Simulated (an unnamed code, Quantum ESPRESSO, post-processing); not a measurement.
# Ir(100), 5 layers, one monolayer of Co on bridge sites: vacuum level and surface dipole, part 9 of 10

Wanted: work functions and the surface dipole of Ir(100), 5 layers, one monolayer of Co on bridge sites at several levels, with their cost.

Quantum ESPRESSO 7.5; plane-wave DFT, PBE, GBRV ultrasoft pseudopotentials; geometry and cross-check by the unnamed code with PAW datasets.

So far. Step 15 (Self-consistent run, with startingpot = atomic): The message is a late symptom: the SCF loop had diverged, with an estimated accuracy of 3.42e+04 Ry in its last cycle. Step 17 (Self-consistent run: PW91, GBRV ultrasoft): The upper face goes from 4.353 eV (PBE, GBRV) to 4.377 eV, a change of +0.024 eV.

## (18) SCF with pw.x: no dipole correction

What happens without any correction? The same slab is run as a plain periodic cell.

Level of this step: plane-wave DFT, PBE, GBRV ultrasoft pseudopotentials (Quantum ESPRESSO 7.5).

Contents of nodip.in:

```
&control
  prefix = 'nodip'
  outdir = './out'
  pseudo_dir = './pseudo'
  calculation = 'scf'
  tprnfor = .true.
/
&system
  ibrav = 0
  nat = 6
  ntyp = 2
  ecutwfc = 40
  ecutrho = 200
  occupations = 'smearing'
  smearing = 'mv'
  degauss = 0.02
/
&electrons
  conv_thr = 1e-07
  mixing_beta = 0.4
  electron_maxstep = 120
  mixing_mode = 'local-TF'
/
ATOMIC_SPECIES
  Ir  192.2170  ir_pbe_v1.2.uspp.F.UPF
  Co  58.9332  co_pbe_v1.2.uspp.F.UPF
CELL_PARAMETERS angstrom
  2.71529003980000 0.00000000000000 0.00000000000000
  0.00000000000000 2.71529003980000 0.00000000000000
  0.00000000000000 0.00000000000000 26.68000000000000
ATOMIC_POSITIONS crystal
  Ir  0.000000000000 0.000000000000 0.311094452800
  Ir  0.500000000000 0.500000000000 0.383058470800
  Ir  0.000000000000 0.000000000000 0.455022488800
  Ir  0.500000000000 0.500000000000 0.529315707492
  Ir  0.000000000000 0.000000000000 0.601121331563
  Co  0.500000000000 0.000000000000 0.674704523082
K_POINTS automatic
  10 10 1 0 0 0
```

Run with:

```
$ OMP_NUM_THREADS=1 mpirun -n 4 pw.x -nk 4 -in nodip.in > nodip.out
```

What it wrote:

```text
[banner, memory and clock lines left out]
Program PWSCF v.7.5 starts
[citation notice left out]

[...]
Message from routine setup:
[...]
bravais-lattice index     =            0
     lattice parameter (alat)  =       5.1312  a.u.
     unit-cell volume          =    1327.4399 (a.u.)^3
     number of atoms/cell      =            6
     number of atomic types    =            2
     number of electrons       =        92.00
     number of Kohn-Sham states=           55
     kinetic-energy cutoff     =      40.0000  Ry
     charge density cutoff     =     200.0000  Ry
     scf convergence threshold =      1.0E-07
     mixing beta               =       0.4000
     number of iterations used =            8  local-TF  mixing
     Exchange-correlation= SLA  PW   PBE  PBE
                           (   1   4   3   4   0   0   0)

[...]
PseudoPot. # 1 for Ir read from file:
     ./pseudo/ir_pbe_v1.2.uspp.F.UPF
     Pseudo is Ultrasoft + core correction, Zval = 15.0
     Generated by new atomic code, or converted to UPF format
     Using radial grid of  983 points,  7 beta functions with:
                l(1) =   0
                l(2) =   0
                l(3) =   1
                l(4) =   1
                l(5) =   1
                l(6) =   2
                l(7) =   2
     Q(r) pseudized with  8 coefficients,  rinner =    1.400   1.400   1.400
                                                       1.400   1.400

     PseudoPot. # 2 for Co read from file:
     ./pseudo/co_pbe_v1.2.uspp.F.UPF
     Pseudo is Ultrasoft + core correction, Zval = 17.0
     Generated by new atomic code, or converted to UPF format
     Using radial grid of  863 points,  6 beta functions with:
                l(1) =   0
                l(2) =   0
                l(3) =   1
                l(4) =   1
                l(5) =   2
                l(6) =   2
     Q(r) pseudized with  8 coefficients,  rinner =    1.200   1.200   1.200
                                                       1.200   1.200

     atomic species   valence    mass     pseudopotential
     Ir               15.00   192.21700     Ir( 1.00)
     Co               17.00    58.93320     Co( 1.00)

      4 Sym. Ops. (no inversion) found

[...]
number of k points=    36  Marzari-Vanderbilt smearing, width (Ry)=  0.0200
[...]
Dense  grid:    63583 G-vectors     FFT dimensions: (  24,  24, 240)

     Smooth grid:    45511 G-vectors     FFT dimensions: (  24,  24, 216)

     Check: negative core charge=   -0.000006

     Initial potential from superposition of free atoms

     starting charge      88.4998, renormalised to      92.0000

     negative rho (up, down):  1.830E+00 0.000E+00
     Starting wfcs are   73 randomized atomic wfcs

     Self-consistent Calculation

     iteration #  1     ecut=    40.00 Ry     beta= 0.40
     Davidson diagonalization with overlap
     ethr =  1.00E-02,  avg # of iterations =  9.1

     negative rho (up, down):  1.867E+00 0.000E+00

     total energy              =   -1180.64195743 Ry
     estimated scf accuracy    <    2535.03895515 Ry

     iteration #  2     ecut=    40.00 Ry     beta= 0.40
[...]
negative rho (up, down):  1.987E+00 0.000E+00

[...]
total energy              =   -1206.36546307 Ry
     estimated scf accuracy    <     320.02903738 Ry

     iteration #  3     ecut=    40.00 Ry     beta= 0.40
[...]
negative rho (up, down):  1.942E+00 0.000E+00

[...]
total energy              =   -1207.92423887 Ry
     estimated scf accuracy    <      23.39461824 Ry

     iteration #  4     ecut=    40.00 Ry     beta= 0.40
[...]
negative rho (up, down):  1.871E+00 0.000E+00

[...]
total energy              =   -1207.68080141 Ry
     estimated scf accuracy    <      13.14537616 Ry

     iteration #  5     ecut=    40.00 Ry     beta= 0.40
[...]
negative rho (up, down):  1.808E+00 0.000E+00

[...]
total energy              =   -1208.14054251 Ry
     estimated scf accuracy    <      16.00048764 Ry

     iteration #  6     ecut=    40.00 Ry     beta= 0.40
[...]
negative rho (up, down):  1.751E+00 0.000E+00

[...]
total energy              =   -1207.68765085 Ry
     estimated scf accuracy    <       9.39856312 Ry

[...]
iteration # 27     ecut=    40.00 Ry     beta= 0.40
[...]
negative rho (up, down):  1.551E+00 0.000E+00

[...]
total energy              =   -1207.12645793 Ry
     estimated scf accuracy    <       0.00004572 Ry

     iteration # 28     ecut=    40.00 Ry     beta= 0.40
[...]
negative rho (up, down):  1.550E+00 0.000E+00

[...]
total energy              =   -1207.12646023 Ry
     estimated scf accuracy    <       0.00000185 Ry

     iteration # 29     ecut=    40.00 Ry     beta= 0.40
[...]
negative rho (up, down):  1.550E+00 0.000E+00

[...]
total energy              =   -1207.12646103 Ry
     estimated scf accuracy    <       0.00000065 Ry

     iteration # 30     ecut=    40.00 Ry     beta= 0.40
[...]
negative rho (up, down):  1.550E+00 0.000E+00

[...]
End of self-consistent calculation

          k = 0.0000 0.0000 0.0000 (  5709 PWs)   bands (ev):

   -87.3878 -50.8346 -50.6690 -50.5344 -42.8513 -42.7101 -42.4524 -42.4441
   -42.4435 -42.3780 -42.3722 -42.2708 -42.2527 -42.2472 -42.1745 -42.1399
   -41.6685 -41.6158 -41.6049  -3.3312  -2.1343  -0.6714  -0.3916   0.1407
     0.2165   0.6964   1.6377   2.0231   2.4971   3.1075   3.5735   3.6448
     4.1738   4.3950   4.5078   4.7141   5.2487   5.3039   5.5772   5.6145
     5.9799   6.1845   6.2658   6.4854   6.5403   6.5682   7.0313   7.3163
     7.4245   7.6908   7.7373   7.7641   8.0733   8.2575   8.3715

          k = 0.0000 0.1000 0.0000 (  5669 PWs)   bands (ev):

   -87.3873 -50.8341 -50.6685 -50.5407 -42.8374 -42.7138 -42.5098 -42.4675
   -42.4355 -42.3725 -42.3721 -42.3095 -42.2526 -42.2518 -42.1749 -42.1732
   -41.6661 -41.6531 -41.6023  -3.0502  -1.8916  -0.4659  -0.1960   0.3546
     0.4234   0.9068   1.7779   2.1007   2.6046   3.2280   3.5577   3.6505
     3.9761   4.1574   4.2488   4.8014   5.1165   5.1182   5.5997   5.7806
     5.9826   6.0019   6.0182   6.1599   6.5763   6.5922   6.9392   7.0139
     7.0656   7.5218   7.7252   7.7896   8.0426   8.3920   8.7102

[...]
the Fermi energy is     7.0817 ev

!    total energy              =   -1207.12646108 Ry
     estimated scf accuracy    <       0.00000006 Ry
     smearing contrib. (-TS)   =       0.00211547 Ry
     internal energy E=F+TS    =   -1207.12857655 Ry

     The total energy is F=E-TS. E is the sum of the following terms:
     one-electron contribution =  -10952.32486740 Ry
     hartree contribution      =    5502.95050526 Ry
     xc contribution           =    -284.38560948 Ry
     ewald contribution        =    4526.63139507 Ry

     convergence has been achieved in  30 iterations

     negative rho (up, down):  1.550E+00 0.000E+00

     Forces acting on atoms (cartesian axes, Ry/au):

     atom    1 type  1   force =     0.00000000    0.00000000    0.02438407
     atom    2 type  1   force =     0.00000000    0.00000000   -0.03316891
     atom    3 type  1   force =     0.00000000    0.00000000    0.00745747
     atom    4 type  1   force =     0.00000000    0.00000000    0.00103484
     atom    5 type  1   force =     0.00000000    0.00000000    0.00401474
     atom    6 type  2   force =     0.00000000    0.00000000   -0.00372221

     Total force =     0.042207     Total SCF correction =     0.001585

[...]
```

## (19) Electrostatic potential

Contents of nodip.pot.in:

```
&inputpp
  prefix = 'nodip'
  outdir = './out'
  filplot = 'nodip.pot.dat'
  plot_num = 11
/
```

Run with:

```
$ OMP_NUM_THREADS=1 mpirun -n 4 pp.x -in nodip.pot.in > nodip.pot.out
```

The potential energy, planar mean oscillates, so the rows of the table below give means over windows of 2 Å about each position, cut where the curve ends. Its maxima inside the range that stand out by 2 % of the span (Å: eV): 9.2: -3.90, 11.2: -4.36, 13.1: -3.47, 15.1: -4.40, 17.1: -1.11. Its minima: 8.3: -22.3, 10.2: -23.0, 12.1: -22.9, 14.1: -23.0, 16.0: -22.8, 18.0: -18.4.

Electrostatic potential energy of an electron; zero at the Fermi level. Potential energy, planar mean against z; means over each step:

```tsv
z (Å)	potential energy, planar mean (eV)
1.00	5.05
3.00	5.23
5.00	5.38
7.00	-0.0229
9.00	-14.0
11.00	-14.4
13.00	-13.7
15.00	-14.5
17.00	-10.8
19.00	-2.15
21.00	4.40
23.00	4.63
25.00	4.81
```

The vacuum now slopes by 90 meV/Å: the images' field stands in it, and it also polarises the slab.

## (20) All levels side by side

All levels:

```tsv
level	upper face (eV)	lower face (eV)	dipole (e Å)	CPU time (s)
QE PBE GBRV, sawtooth	4.346	5.542	0.04874	-
QE PBE GBRV, ESM bc1	4.353	5.538	-	-
QE vdW-DF-cx GBRV ultrasoft, ESM bc1	4.512	5.739	-	-
QE PBE SPMS norm-conserving, ESM bc1	4.32	5.553	-	-
QE PW91 GBRV ultrasoft, ESM bc1	4.377	5.598	-	-
QE PBE GBRV, periodic uncorrected (sloping vacuum, so no single level)	4.69	5.187	-	-
unnamed-code PBE PAW, sawtooth (time of the whole relaxation)	4.333	5.55	0.04957	196.7
```

The times are CPU seconds on a shared host.

## (21) SCF with pw.x, with smearing = fd and degauss = 0.01

A sensitivity test on the input.

Contents of esm.w0.in:

```
&control
  prefix = 'esm.w0'
  outdir = './out'
  pseudo_dir = './pseudo'
  calculation = 'scf'
  tprnfor = .true.
/
&system
  ibrav = 0
  nat = 6
  ntyp = 2
  ecutwfc = 40
  ecutrho = 200
  occupations = 'smearing'
  smearing = 'fd'
  degauss = 0.01
  assume_isolated = 'esm'
  esm_bc = 'bc1'
/
&electrons
  conv_thr = 1e-07
  mixing_beta = 0.4
  electron_maxstep = 120
  mixing_mode = 'local-TF'
/
ATOMIC_SPECIES
  Ir  192.2170  ir_pbe_v1.2.uspp.F.UPF
  Co  58.9332  co_pbe_v1.2.uspp.F.UPF
CELL_PARAMETERS angstrom
  2.71529003980000 0.00000000000000 0.00000000000000
  0.00000000000000 2.71529003980000 0.00000000000000
  0.00000000000000 0.00000000000000 26.68000000000000
ATOMIC_POSITIONS crystal
  Ir  0.000000000000 0.000000000000 -0.181805035141
  Ir  0.500000000000 0.500000000000 -0.109841017141
  Ir  0.000000000000 0.000000000000 -0.037876999141
  Ir  0.500000000000 0.500000000000 0.036416219551
  Ir  0.000000000000 0.000000000000 0.108221843622
  Co  0.500000000000 0.000000000000 0.181805035141
K_POINTS automatic
  10 10 1 0 0 0
```

Run with:

```
$ OMP_NUM_THREADS=1 mpirun -n 4 pw.x -nk 4 -in esm.w0.in > esm.w0.out
```

What it wrote:

```text
[banner, memory and clock lines left out]
Program PWSCF v.7.5 starts

          URL

     Message from routine setup:
     using ibrav=0 with symmetry is DISCOURAGED, use correct ibrav instead

     G-vector sticks info

     bravais-lattice index     =            0
     lattice parameter (alat)  =       5.1312  a.u.
     unit-cell volume          =    1327.4399 (a.u.)^3
     number of atoms/cell      =            6
     number of atomic types    =            2
     number of electrons       =        92.00
     number of Kohn-Sham states=           55
     kinetic-energy cutoff     =      40.0000  Ry
     charge density cutoff     =     200.0000  Ry
     scf convergence threshold =      1.0E-07
     mixing beta               =       0.4000
     number of iterations used =            8  local-TF  mixing
     Exchange-correlation= SLA  PW   PBE  PBE
                           (   1   4   3   4   0   0   0)

     Effective Screening Medium Method
     Boundary Conditions: Vacuum-Slab-Vacuum
     total charge in unit cell        =   0.0000
     grid points for fit at edges     =        4

     celldm(1)=   5.131155  celldm(2)=   0.000000  celldm(3)=   0.000000
     celldm(4)=   0.000000  celldm(5)=   0.000000  celldm(6)=   0.000000

     crystal axes: (cart. coord. in units of alat)
               a(1) = (   1.000000   0.000000   0.000000 )
               a(2) = (   0.000000   1.000000   0.000000 )
               a(3) = (   0.000000   0.000000   9.825838 )

     reciprocal axes: (cart. coord. in units 2 pi/alat)
               b(1) = (  1.000000  0.000000  0.000000 )
               b(2) = (  0.000000  1.000000  0.000000 )
               b(3) = (  0.000000  0.000000  0.101772 )

     PseudoPot. # 1 for Ir read from file:
     ./pseudo/ir_pbe_v1.2.uspp.F.UPF
     Pseudo is Ultrasoft + core correction, Zval = 15.0
     Generated by new atomic code, or converted to UPF format
     Using radial grid of  983 points,  7 beta functions with:
                l(1) =   0
                l(2) =   0
                l(3) =   1
                l(4) =   1
                l(5) =   1
                l(6) =   2
                l(7) =   2
     Q(r) pseudized with  8 coefficients,  rinner =    1.400   1.400   1.400
                                                       1.400   1.400

     PseudoPot. # 2 for Co read from file:
     ./pseudo/co_pbe_v1.2.uspp.F.UPF
     Pseudo is Ultrasoft + core correction, Zval = 17.0
     Generated by new atomic code, or converted to UPF format
     Using radial grid of  863 points,  6 beta functions with:
                l(1) =   0
                l(2) =   0
                l(3) =   1
                l(4) =   1
                l(5) =   2
                l(6) =   2
     Q(r) pseudized with  8 coefficients,  rinner =    1.200   1.200   1.200
                                                       1.200   1.200

[...]
estimated scf accuracy    <   30100.29611969 Ry

     iteration # 21     ecut=    40.00 Ry     beta= 0.40
     Davidson diagonalization with overlap
     c_bands:  1 eigenvalues not converged
     ethr =  1.00E-02,  avg # of iterations = 12.1

     negative rho (up, down):  7.613E+01 0.000E+00

     total energy              =  -20568.56440305 Ry
     estimated scf accuracy    <   30928.60493725 Ry

     iteration # 22     ecut=    40.00 Ry     beta= 0.40
     Davidson diagonalization with overlap
     c_bands:  2 eigenvalues not converged
     c_bands:  1 eigenvalues not converged
     c_bands:  2 eigenvalues not converged
     c_bands:  1 eigenvalues not converged
     c_bands:  4 eigenvalues not converged
     c_bands:  1 eigenvalues not converged
     c_bands:  1 eigenvalues not converged
     c_bands:  3 eigenvalues not converged
     ethr =  1.00E-02,  avg # of iterations = 20.8

     negative rho (up, down):  7.771E+01 0.000E+00

     total energy              =  -21875.19057004 Ry
     estimated scf accuracy    <   34840.35650190 Ry

     iteration # 23     ecut=    40.00 Ry     beta= 0.40
     Davidson diagonalization with overlap
     c_bands:  2 eigenvalues not converged
     c_bands:  1 eigenvalues not converged
     ethr =  1.00E-02,  avg # of iterations = 11.9

     negative rho (up, down):  8.901E+01 0.000E+00

     total energy              =  -29724.00157718 Ry
     estimated scf accuracy    <   35130.66151030 Ry

     iteration # 24     ecut=    40.00 Ry     beta= 0.40
     Davidson diagonalization with overlap
     ethr =  1.00E-02,  avg # of iterations =  9.4

     negative rho (up, down):  9.490E+01 0.000E+00

     total energy              =  -26770.04958508 Ry
     estimated scf accuracy    <   37865.05607800 Ry

     iteration # 25     ecut=    40.00 Ry     beta= 0.40
     Davidson diagonalization with overlap
     ethr =  1.00E-02,  avg # of iterations =  4.0

     negative rho (up, down):  1.123E+02 0.000E+00

     total energy              =    6564.63889978 Ry
     estimated scf accuracy    <   39131.56533403 Ry

     iteration # 26     ecut=    40.00 Ry     beta= 0.40
     Davidson diagonalization with overlap
     ethr =  1.00E-02,  avg # of iterations = 54.4

     negative rho (up, down):  5.186E+01 0.000E+00

     total energy              =   -2048.20725740 Ry
     estimated scf accuracy    <    5719.75464478 Ry

     iteration # 27     ecut=    40.00 Ry     beta= 0.40
     Davidson diagonalization with overlap
     c_bands:  3 eigenvalues not converged
     c_bands:  4 eigenvalues not converged
     c_bands:  5 eigenvalues not converged
     ethr =  1.00E-02,  avg # of iterations = 25.6

     negative rho (up, down):  5.793E+01 0.000E+00

     total energy              =   -2868.83064446 Ry
     estimated scf accuracy    <    7405.63157572 Ry

     iteration # 28     ecut=    40.00 Ry     beta= 0.40
     Davidson diagonalization with overlap
     ethr =  1.00E-02,  avg # of iterations = 23.7

     negative rho (up, down):  6.978E+01 0.000E+00

     total energy              =  -13797.21050230 Ry
     estimated scf accuracy    <   11935.21217958 Ry

     iteration # 29     ecut=    40.00 Ry     beta= 0.40
     Davidson diagonalization with overlap

 %%%%%%%%%%%%%%%%%%%%%%%%%%%%%%%%%%%%%%%%%%%%%%%%%%%%%%%%%%%%%%%%%%%%%%%%%%%%%%
     Error in routine c_bands (1):
     too many bands are not converged
 %%%%%%%%%%%%%%%%%%%%%%%%%%%%%%%%%%%%%%%%%%%%%%%%%%%%%%%%%%%%%%%%%%%%%%%%%%%%%%

     stopping ...
[the rest left out]
```

Residual by cycle:

cycle, log10 residual and a bar from the least value:
```
        1        3.6 
        3        4.4 ##########################
        6        4.5 ###########################
        8        4.5 ############################
       11        4.5 ##############################
       13        4.5 #############################
       16        4.3 ########################
       18        4.5 ############################
       21        4.5 ############################
       23        4.5 ##############################
       26        3.8 #####
       28        4.1 ###############
```

The program stopped the run after its cycles had begun.

After 28 cycles the residual stands at 11935, against 21459 at cycle 15 and a least value of 3887.

The message: “c_bands (1): too many bands are not converged”. The message is a late symptom: the SCF loop had diverged, with an estimated accuracy of 1.19e+04 Ry in its last cycle.

[end of part 9 of 10]

[Logs are printed without paths, hosts, clocks, repeated set-up lines and the standing remarks that a program may print on its own settings, such as how far it seeks lower states.]

[Hosts, paths, dates, database ids (printed as entryN), source tags and the programs' standing remarks are cut or masked in the printed files.]

[Maps of the electrostatic potential energy from the unnamed code leave out the sawtooth potential of an applied field or a dipole correction, so their vacuum need not be flat; planar profiles and work functions include it.]
